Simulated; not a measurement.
# What TiSi (model cell, started as CsCl type) distorts into, part 2 of 3

Which phase does TiSi (model cell, started as CsCl type) fall into along its unstable mode, and how much energy does it gain?

DFT PBEsol, scalar-relativistic, plane waves, PAW.

So far, highest frequency on the path or at a solved wavevector (cm⁻¹): step 2 (response at finite wavevector) 305. Also lowest frequency on the path (cm⁻¹): step 2 -194.

The structure was built from a prototype and need not be the compound's stable phase.

## (4) The mode frozen in, largest atomic shift 0.32 Å

The atoms are moved along the unstable eigenvector, the largest shift by 0.32 Å, with the cell fixed.

Input file input.yaml:

```yaml
crystal:
  lattice:
    - [-3.0785452698, 0.0, 0.0]
    - [0.0, -3.0785452698, -3.0785452698]
    - [0.0, -3.0785452698, 3.0785452698]
  atoms:
    - { symbol: Ti, position: [0.0, -0.038485741, 0.038485741] }
    - { symbol: Ti, position: [0.0, 0.538485741, 0.461514259] }
    - { symbol: Si, position: [0.5, 0.0519725994, 0.5519725994] }
    - { symbol: Si, position: [0.5, 0.4480274006, -0.0519725994] }
kpoints:
  mp_grid: { grid: [12, 8, 8] }
hamiltonian:
  xc: pbesol
scf:
  occupations: { method: methfessel_paxton, width: 0.15 }
output:
  forces: true
  stress: true
  eigenvalues: true
```

Run with:

```sh
$ dft run input.yaml --threads 4 --pin off --max-ram 7168MiB --backend cpu --events-out ev --progress --plain --runs-dir out
```

Numbers of over 12 decimals in the logs are rounded to 6 here.

Output:

```text
[...]
Crystal: 4 atoms, lattice volume = 58.353 Å³
Basis set: ecut = 420 eV, 1139 PW (Γ), exchange–correlation on 48×60×60 points (8 copies of the dense FFT grid, shifted against one another)
Bands: 20, of which v1, the nominal top of the filled ones, is band 16 counted from 1 (15 counted from 0)
Symmetry: 8 space group operations
[...]
k-points: 147 of 768
[...]
--- Band table (eV; the first three rows and the last of 147) ---
  k-point 0: bands = [... 12 lower, 11.3178, 11.6184, 12.2550, 13.6644, 14.2921, 14.4591, 15.2941, 15.5023]
  k-point 1: bands = [... 12 lower, 11.5229, 11.8001, 12.2268, 13.6505, 14.2518, 14.2680, 14.9197, 15.3485]
  k-point 2: bands = [... 12 lower, 11.4190, 11.9748, 12.4993, 13.5840, 13.7907, 14.2360, 14.4848, 15.2220]
  k-point 146: bands = [... 12 lower, 9.9104, 10.0853, 12.0195, 12.3864, 13.8328, 14.2302, 14.5283, 14.7787]
[key lines of the parts left out:]
SCF converged after 6 iterations
Free energy (F): -6192.447201 eV
Fermi energy:    13.320799 eV
P = ⅓ Tr σ = -1.9631 GPa (-19.631 kbar)
```

Run time: 2.5 s. Hardware: 4 threads of Arm Neoverse V2, shared host; peak memory 0.45 GiB.

Numbers from this step:

```
pressure                         : -1.963 GPa
energy from the undistorted cell : -64.51 meV/atom
```

The energy, extrapolated to zero smearing, is -64.51 meV/atom against the undistorted cell.

The run ends at a pressure of -1.96 GPa, with forces up to 0.42 eV/Å.

## (5) Energy along the mode, all amplitudes (two of the runs are shown above)

An imaginary frequency means negative curvature, so the energy should fall and then rise again as anharmonic terms take over.

This step gave:

```
depth at the lowest point sampled  : 64.51 meV/atom
largest atomic shift at that point : 0.32 Å
```

Energy from the parent against largest atomic shift:

| largest atomic shift (Å) | energy from the parent (meV/atom) |
| --- | --- |
| 0.000 | 0 |
| 0.040 | -3 |
| 0.080 | -11.5 |
| 0.140 | -30.5 |
| 0.220 | -56.6 |
| 0.320 | -64.5 |
| 0.450 | 35.2 |

Displacement at unit largest shift by atom:

| atom | x (Å) | y (Å) | z (Å) | size |
| --- | --- | --- | --- | --- |
| Ti1 | 0.00 | 0.00 | 0.74 | 0.74 |
| Ti2 | 0.00 | 0.00 | -0.74 | 0.74 |
| Si3 | 0.00 | -1.00 | 0.00 | 1.00 |
| Si4 | 0.00 | 1.00 | 0.00 | 1.00 |

The lowest of the steps tried is at 0.32 Å, 64.5 meV/atom below the parent; the bottom of the well need not coincide with a step.

## (6) Relaxation from the frozen mode

Starting from the lowest point found, all atoms and the cell are let go, so that strain and other modes of the same symmetry can join in.

input.yaml: that of step 4 with these lines changed.

```diff
@@ -20 +20,10 @@
   eigenvalues: true
+  write_density: true
+  write_potential: true
+  elf: true
+  volumetric_format: npy
+relax:
+  adjacent_minimum: "off"
+  f_tol: 0.002
+  max_steps: 120
+  cell: { stress_tol: 0.03 }
```

Output:

```text
[...]
Crystal: 4 atoms, lattice volume = 58.353 Å³
Basis set: ecut = 420 eV, 1139 PW (Γ), exchange–correlation on 48×60×60 points (8 copies of the dense FFT grid, shifted against one another)
Bands: 20, of which v1, the nominal top of the filled ones, is band 16 counted from 1 (15 counted from 0)
Symmetry: 8 space group operations
[...]
k-points: 147 of 768
[...]
SCF iter   1: F=—  HF=-6192.459134 eV  |F-HF|=—  |Δ(HF+E_count)|=         —  Δρ=8.71e-3  dr2=3.56e-2  ethr=1.77e-3  ⟨swp⟩=5.2  Hψ=13793  notcnv=0
[...]
SCF iter   6: F=-6192.447201 eV  HF=-6192.447201 eV  |F-HF|=4.38e-8  |Δ(HF+E_count)|=   5.33e-7  S|Δr|=    0.00e0  Δρ=1.36e-5  dr2=9.31e-8  ethr=3.13e-10  ⟨swp⟩=5.7  Hψ=18950  notcnv=0
[...]
SCF 1 converged in 6 iterations: F = -6192.447201 eV  dr2 = 9.31e-8
[...]
relax step   1: F+E_penalty+E_count = -6192.44720084 eV  Δ(F+E_penalty+E_count) = +0.000e0 eV  max|allowed force component| = 4.247e-1 eV/Å  Δτ_max = 0.0000 Å  P = -1.963 GPa  Ω = 58.353 Å³  (6 SCF iters, dr2 threshold 1.00e-7 eV, accepted)
Crystal: 4 atoms, lattice volume = 56.551 Å³
Basis set: ecut = 420 eV, 1105 PW (Γ), exchange–correlation on 48×60×60 points (8 copies of the dense FFT grid, shifted against one another)
[...]
SCF iter   5: F=-6192.594338 eV  HF=-6192.594338 eV  |F-HF|=3.10e-7  |Δ(HF+E_count)|=   2.30e-6  S|Δr|=    0.00e0  Δρ=2.79e-5  dr2=3.96e-7  ethr=1.25e-9  ⟨swp⟩=8.2  Hψ=23438  notcnv=0
SCF 2 converged in 5 iterations: F = -6192.594338 eV  dr2 = 3.96e-7
relax step   2: F+E_penalty+E_count = -6192.59433783 eV  Δ(F+E_penalty+E_count) = -1.471e-1 eV  max|allowed force component| = 1.862e-1 eV/Å  Δτ_max = 0.0467 Å  P = +2.875 GPa  Ω = 56.551 Å³  energy of the carried Pulay correction = +2.880e-4 eV  (5 SCF iters, dr2 threshold 4.00e-7 eV, accepted)
Crystal: 4 atoms, lattice volume = 56.391 Å³
Basis set: ecut = 420 eV, 1095 PW (Γ), exchange–correlation on 48×60×60 points (8 copies of the dense FFT grid, shifted against one another)
[...]
SCF iter   6: F=-6192.836700 eV  HF=-6192.836700 eV  |F-HF|=1.14e-8  |Δ(HF+E_count)|=   2.22e-7  S|Δr|=    0.00e0  Δρ=8.60e-6  dr2=3.37e-8  ethr=1.25e-9  ⟨swp⟩=10.9  Hψ=23045  notcnv=0
SCF 3 converged in 6 iterations: F = -6192.836700 eV  dr2 = 3.37e-8
relax step   3: F+E_penalty+E_count = -6192.83670023 eV  Δ(F+E_penalty+E_count) = -2.424e-1 eV  max|allowed force component| = 9.518e-2 eV/Å  Δτ_max = 0.0023 Å  P = +2.758 GPa  Ω = 56.391 Å³  energy of the carried Pulay correction = +3.141e-4 eV  (6 SCF iters, dr2 threshold 4.00e-7 eV, accepted)
[... from here on, the SCF cycles and remarks between the steps are left out ...]
relax step   4: F+E_penalty+E_count = -6193.14824730 eV  Δ(F+E_penalty+E_count) = -3.115e-1 eV  max|allowed force component| = 1.312e-1 eV/Å  Δτ_max = 0.0032 Å  P = +2.336 GPa  Ω = 55.914 Å³  energy of the carried Pulay correction = +3.921e-4 eV  (6 SCF iters, dr2 threshold 4.00e-7 eV, accepted)
relax step   5: F+E_penalty+E_count = -6193.23151925 eV  Δ(F+E_penalty+E_count) = -8.327e-2 eV  max|allowed force component| = 2.142e-1 eV/Å  Δτ_max = 0.0158 Å  P = +0.819 GPa  Ω = 55.969 Å³  energy of the carried Pulay correction = +3.831e-4 eV  (6 SCF iters, dr2 threshold 4.00e-7 eV, accepted)
relax step   6: F+E_penalty+E_count = -6193.25152857 eV  Δ(F+E_penalty+E_count) = -2.001e-2 eV  max|allowed force component| = 5.798e-2 eV/Å  Δτ_max = 0.0175 Å  P = -0.338 GPa  Ω = 56.434 Å³  energy of the carried Pulay correction = +3.071e-4 eV  (5 SCF iters, dr2 threshold 4.00e-7 eV, accepted)
relax step   7: F+E_penalty+E_count = -6193.25204367 eV  Δ(F+E_penalty+E_count) = -5.151e-4 eV  max|allowed force component| = 1.246e-2 eV/Å  Δτ_max = 0.0045 Å  P = +0.025 GPa  Ω = 56.315 Å³  energy of the carried Pulay correction = +3.265e-4 eV  (4 SCF iters, dr2 threshold 4.00e-7 eV, accepted)
relax step   8: F+E_penalty+E_count = -6193.25206397 eV  Δ(F+E_penalty+E_count) = -2.030e-5 eV  max|allowed force component| = 2.690e-3 eV/Å  Δτ_max = 0.0006 Å  P = -0.009 GPa  Ω = 56.326 Å³  energy of the carried Pulay correction = +3.246e-4 eV  (4 SCF iters, dr2 threshold 2.73e-8 eV, accepted)
relax step   9: F+E_penalty+E_count = -6193.25206775 eV  Δ(F+E_penalty+E_count) = -3.780e-6 eV  max|allowed force component| = 2.409e-4 eV/Å  Δτ_max = 0.0007 Å  P = -0.000 GPa  Ω = 56.323 Å³  energy of the carried Pulay correction = +3.252e-4 eV  (5 SCF iters, dr2 threshold 4.52e-10 eV, accepted)
relax step  10: F+E_penalty+E_count = -6193.26751557 eV  Δ(F+E_penalty+E_count) = -1.545e-2 eV  max|allowed force component| = 1.225e-2 eV/Å  Δτ_max = 0.0000 Å  P = +0.455 GPa  Ω = 56.323 Å³  stress off target by 1.21e0 GPa  SCF on the basis re-selected at this cell (its energy is not comparable with the rows above)  (7 SCF iters)
relax step  11: F+E_penalty+E_count = -6193.26884945 eV  Δ(F+E_penalty+E_count) = -1.334e-3 eV  max|allowed force component| = 1.121e-2 eV/Å  Δτ_max = 0.0068 Å  P = +0.036 GPa  Ω = 56.485 Å³  energy of the carried Pulay correction = -3.020e-5 eV  (5 SCF iters, dr2 threshold 4.00e-7 eV, accepted)
relax step  12: F+E_penalty+E_count = -6193.26887726 eV  Δ(F+E_penalty+E_count) = -2.781e-5 eV  max|allowed force component| = 3.488e-4 eV/Å  Δτ_max = 0.0014 Å  P = +0.006 GPa  Ω = 56.496 Å³  energy of the carried Pulay correction = -3.185e-5 eV  (4 SCF iters, dr2 threshold 4.36e-8 eV, accepted)
[...]
SCF iter   5: F=-6193.268915 eV  HF=-6193.268915 eV  |F-HF|=7.28e-12  |Δ(HF+E_count)|=  6.46e-11  S|Δr|=    0.00e0  Δρ=1.30e-7  dr2=8.19e-12  ethr=1.00e-12  ⟨swp⟩=3.4  Hψ=12606  notcnv=0
SCF 13 converged in 5 iterations: F = -6193.268915 eV  dr2 = 8.19e-12
relax step  13: F+E_penalty+E_count = -6193.26891466 eV  Δ(F+E_penalty+E_count) = -3.740e-5 eV  max|allowed force component| = 3.534e-4 eV/Å  Δτ_max = 0.0000 Å  P = +0.007 GPa  Ω = 56.496 Å³  stress off target by 1.17e-2 GPa  SCF on the basis re-selected at this cell (its energy is not comparable with the rows above)  (5 SCF iters)
[...]
SCF converged after 5 iterations
[...]
Free energy (F): -6193.268915 eV
[...]
Internal energy: -6193.269484 eV  (E = F + TS)
E sigma→0 (E₀):  -6193.269057 eV
Entropy (-TS):   0.000569 eV (0.142 meV/atom)
Fermi energy:    13.985397 eV
[...]
--- Forces (eV/Å), atoms counted from 1 ---
  atom   1  Ti    -0.00000000     0.00000000     0.00023345
  atom   2  Ti     0.00000000     0.00000000    -0.00023345
  atom   3  Si     0.00000000    -0.00035338     0.00000000
  atom   4  Si    -0.00000000     0.00035338    -0.00000000
  max |Σ_I F_I| component: 0.00e0 eV/Å
--- Stress (GPa, compression-positive) ---
        0.011675       0.000000       0.000000
        0.000000       0.001661       0.000000
        0.000000       0.000000       0.006978
  P = ⅓ Tr σ = 0.0068 GPa (0.068 kbar)
--- Band table (eV; the first three rows and the last of 147) ---
  k-point 0: bands = [... 12 lower, 11.1420, 11.9235, 12.4210, 12.5269, 15.6347, 15.8772, 16.0132, 16.4507]
  k-point 1: bands = [... 12 lower, 11.1718, 11.9748, 12.3938, 12.7303, 15.5139, 15.8918, 15.9922, 16.4213]
  k-point 2: bands = [... 12 lower, 10.7881, 12.1380, 12.4722, 12.9481, 15.3197, 15.9049, 15.9621, 16.3514]
  k-point 146: bands = [... 12 lower, 10.9029, 11.0698, 12.4721, 12.8280, 14.1045, 14.1387, 14.3958, 15.0085]
--- Relaxed structure (11 steps of the walk, 11 accepted, 2 SCFs on fresh bases) ---
  F+E_penalty+E_count = -6193.26891466 eV   max|allowed force component| = 3.534e-4 eV/Å   (the final SCF, on the basis selected at the relaxed cell)
  cell:  # Å, volume = 56.4959 Å³
    - [-2.681696, 0.0, 0.0]
    - [0.0, -2.920492, -3.606797]
    - [0.0, -2.920492, 3.606797]
  atoms:
    - { symbol: Ti, position: [0, -0.039132, 0.039132] }
    - { symbol: Ti, position: [0.0, 0.539132, 0.460868] }
    - { symbol: Si, position: [0.5, 0.043535, 0.543535] }
    - { symbol: Si, position: [0.5, 0.456465, -0.043535] }
```

It took 33 s on 4 threads; peak memory 0.48 GiB.

Step by step:

| step | energy less that of the first step (eV) | largest force component (eV/Å) | pressure (GPa) | volume (Å³) |
| --- | --- | --- | --- | --- |
| 1 | 0.0000 | 0.4247 | -1.96 | 58.35 |
| 2 | -0.1471 | 0.1862 | 2.87 | 56.55 |
| 3 | -0.3895 | 0.0952 | 2.76 | 56.39 |
| 4 | -0.7010 | 0.1312 | 2.34 | 55.91 |
| 5 | -0.7843 | 0.2142 | 0.82 | 55.97 |
| 6 | -0.8043 | 0.0580 | -0.34 | 56.43 |
| 7 | -0.8048 | 0.0125 | 0.02 | 56.32 |
| 8 | -0.8049 | 0.0027 | -0.01 | 56.33 |
| 9 | -0.8049 | 0.0002 | 0.00 | 56.32 |
| 10* | -0.8203 | 0.0123 | 0.45 | 56.32 |
| 11 | -0.8216 | 0.0112 | 0.04 | 56.48 |
| 12 | -0.8217 | 0.0003 | 0.01 | 56.50 |
| 13* | -0.8217 | 0.0004 | 0.01 | 56.50 |

Relaxation steps marked * repeat the geometry before them on a plane-wave basis chosen anew for their cell, so energy and pressure can jump there.

Forces are held to the 8 operations that the run works with; a distortion that breaks them can't arise in this run.

| cell as run | before | after | change |
| --- | --- | --- | --- |
| a (Å) | 3.079 | 2.682 | -12.9 % |
| b (Å) | 4.354 | 4.641 | +6.6 % |
| c (Å) | 4.354 | 4.641 | +6.6 % |
| α (°) | 90.00 | 102.00 | +13.3 % |
| volume (Å³/atom) | 14.59 | 14.12 | -3.2 % |

The atoms that moved most (Å, as changes of fractional coordinates times the final cell):

| atom | dx | dy | dz | length |
| --- | --- | --- | --- | --- |
| Si4 | 0.000 | -0.049 | 0.000 | 0.049 |
| Si3 | 0.000 | 0.049 | 0.000 | 0.049 |

The relaxed structure:

```xyz
4
Lattice="-2.6817 0.0000 0.0000 0.0000 -2.9205 -3.6068 0.0000 -2.9205 3.6068" Properties=species:S:1:pos:R:3 pbc="T T T"
Ti    0.0000    0.0000    0.2823
Ti    0.0000   -2.9205   -0.2823
Si   -1.3408   -1.7145    1.8034
Si   -1.3408   -1.2060   -1.8034
```

Numbers from this step:

* pressure: 0.006771 GPa
* volume per atom: 14.12 Å³

ELF in the ab plane of the conventional cell at fractional z = 0.500, with atoms of Si within 0.2 Å of it. It is the smooth field of the valence electrons, not physical close to the nuclei.

Ten even steps from '_' (0.30) to '@' (0.77), each cell a mean:
```
::**%%==..__==@@@@##..__::##%%--
..==%%%%**++%%@@%%%%**++##@@**::
__::++%%@@%%##****##%%@@@@##--__
____..==++==--....::==++==::____
______..::____________....______
..::--====::________..--++==::..
++##%%@@@@##--____..++%%@@%%##**
%%%%##**%%@@**::..==%%@@****%%%%
@@##..__::##%%--::**%%==..__==@@
@@**__....##%%==::**%%--..__--@@
@@%%--::==%%##--..++@@**::::**@@
##%%%%%%@@%%++..__--##@@%%%%%%%%
--++**####++::____..--**####++==
____..::::..__________::--::..__
______::::::________..::::..____
__..--**####++----==**####==..__
__--##@@@@%%%%####%%%%%%@@%%++..
..++@@##--::**@@@@%%==::++%%##--
::**%%--..__--@@@@**__....##%%==
```
Columns run along a (5.8 Å), rows up along b (7.2 Å), edges of the conventional cell, whose origin can differ from the input's. Atoms in or near the plane, at fractional coordinates: Si at (0.29, 0.00), Si at (0.79, 0.50), Si at (0.21, 0.50), Si at (0.71, 0.00).

Electrostatic potential energy in the ab plane of the conventional cell at fractional z = 0.500, with atoms of Si within 0.2 Å of it. With pseudopotentials it is smooth inside the atoms' cores, unlike the true potential.

Values in eV, 19 rows by 16 columns, each cell a mean:
```
 16  13   3 -26 -45 -43 -22   4   8  -8 -36 -46 -37  -9  10  15
 14  13   9  -4 -19 -17  -1  10  12   5 -11 -20 -11   5  12  14
 12  13  13  11   8   8  11  13  14  12   9   7   9  12  13  13
 11  12  14  15  15  14  14  13  13  14  14  15  15  15  13  11
 11  13  15  16  16  15  14  12  12  13  15  16  16  15  14  12
 13  14  14  15  15  15  13  11  11  12  14  15  15  15  14  13
 14  12  10   8  10  12  13  13  12  13  13  11   9   9  11  13
 12   6  -9 -18  -9   5  12  14  14  13   9  -2 -16 -15   0  10
  8  -7 -35 -45 -36  -8  10  15  15  13   3 -25 -44 -42 -21   4
  7 -12 -42 -48 -42 -13   9  15  16  13   0 -31 -48 -47 -27   2
 10  -1 -25 -37 -26  -2  11  15  15  13   6 -15 -35 -33 -12   7
 13   9   2  -3   2   9  13  13  13  13  11   5  -2  -2   6  12
 14  13  13  12  13  14  13  12  12  13  14  14  13  12  13  14
 12  13  15  16  16  15  13  11  11  12  14  16  16  15  14  13
 11  12  14  16  16  15  14  13  12  13  15  16  16  15  13  11
 11  13  14  14  13  13  13  14  14  13  13  13  14  14  13  12
 13  13  11   6  -1   0   7  12  13  10   3  -2   3  10  13  13
 15  13   6 -14 -33 -31 -11   7  10  -1 -24 -35 -24  -1  11  15
 16  13   1 -31 -48 -47 -27   2   7 -12 -41 -48 -42 -12   9  15
```
Columns run along a (5.8 Å; values clipped at the 3rd and 97th percentile), rows up along b (7.2 Å), edges of the conventional cell, whose origin can differ from the input's. Atoms in or near the plane, at fractional coordinates: Si at (0.29, 0.00), Si at (0.79, 0.50), Si at (0.21, 0.50), Si at (0.71, 0.00).

Valence density in the ab plane of the conventional cell at fractional z = 0.500, with atoms of Si within 0.2 Å of it. It is the smooth field of the valence electrons, not physical close to the nuclei.

Ten even steps from '_' (0.08 e/Å³) to '@' (0.46 e/Å³), each cell a mean:
```
--==%%##::::##@@@@@@++..==%%**--
--==**%%%%##%%####%%%%##%%%%++--
====++**####**++++++**##**++====
++==----------====------------==
==--::::::::--====--::::::::--==
==------------==++==----------==
++++******++==========********++
##%%%%##%%##++----==**%%%%%%%%##
@@@@++::++%%**----==%%##::--##@@
@@@@--__--%%**----++%%**__..##@@
%%@@##++##%%**----==##%%++++%%%%
**##%%%%%%**++----==**##%%%%##**
====++++++==============++++====
==----::::::--==++==--::::----==
++==--::::::--====----::::::--==
======================++========
--==++##%%%%##**++**##%%%%**==--
--==##%%++**%%%%%%%%##++##%%++--
--++%%**__..##@@@@@@--__--%%**--
```
Columns run along a (5.8 Å), rows up along b (7.2 Å), edges of the conventional cell, whose origin can differ from the input's. Atoms in or near the plane, at fractional coordinates: Si at (0.29, 0.00), Si at (0.79, 0.50), Si at (0.21, 0.50), Si at (0.71, 0.00).

The distorted start has space group Cmmm; the relaxation ends in Cmmm.

(Continued in part 3 of 3.)

[Logs are printed without paths, hosts, clocks, repeated set-up lines and the standing remarks that a program may print on its own settings, such as how far it seeks lower states.]

[Hosts, paths, dates, database ids (printed as entryN), source tags and the programs' standing remarks are cut or masked in the printed files.]
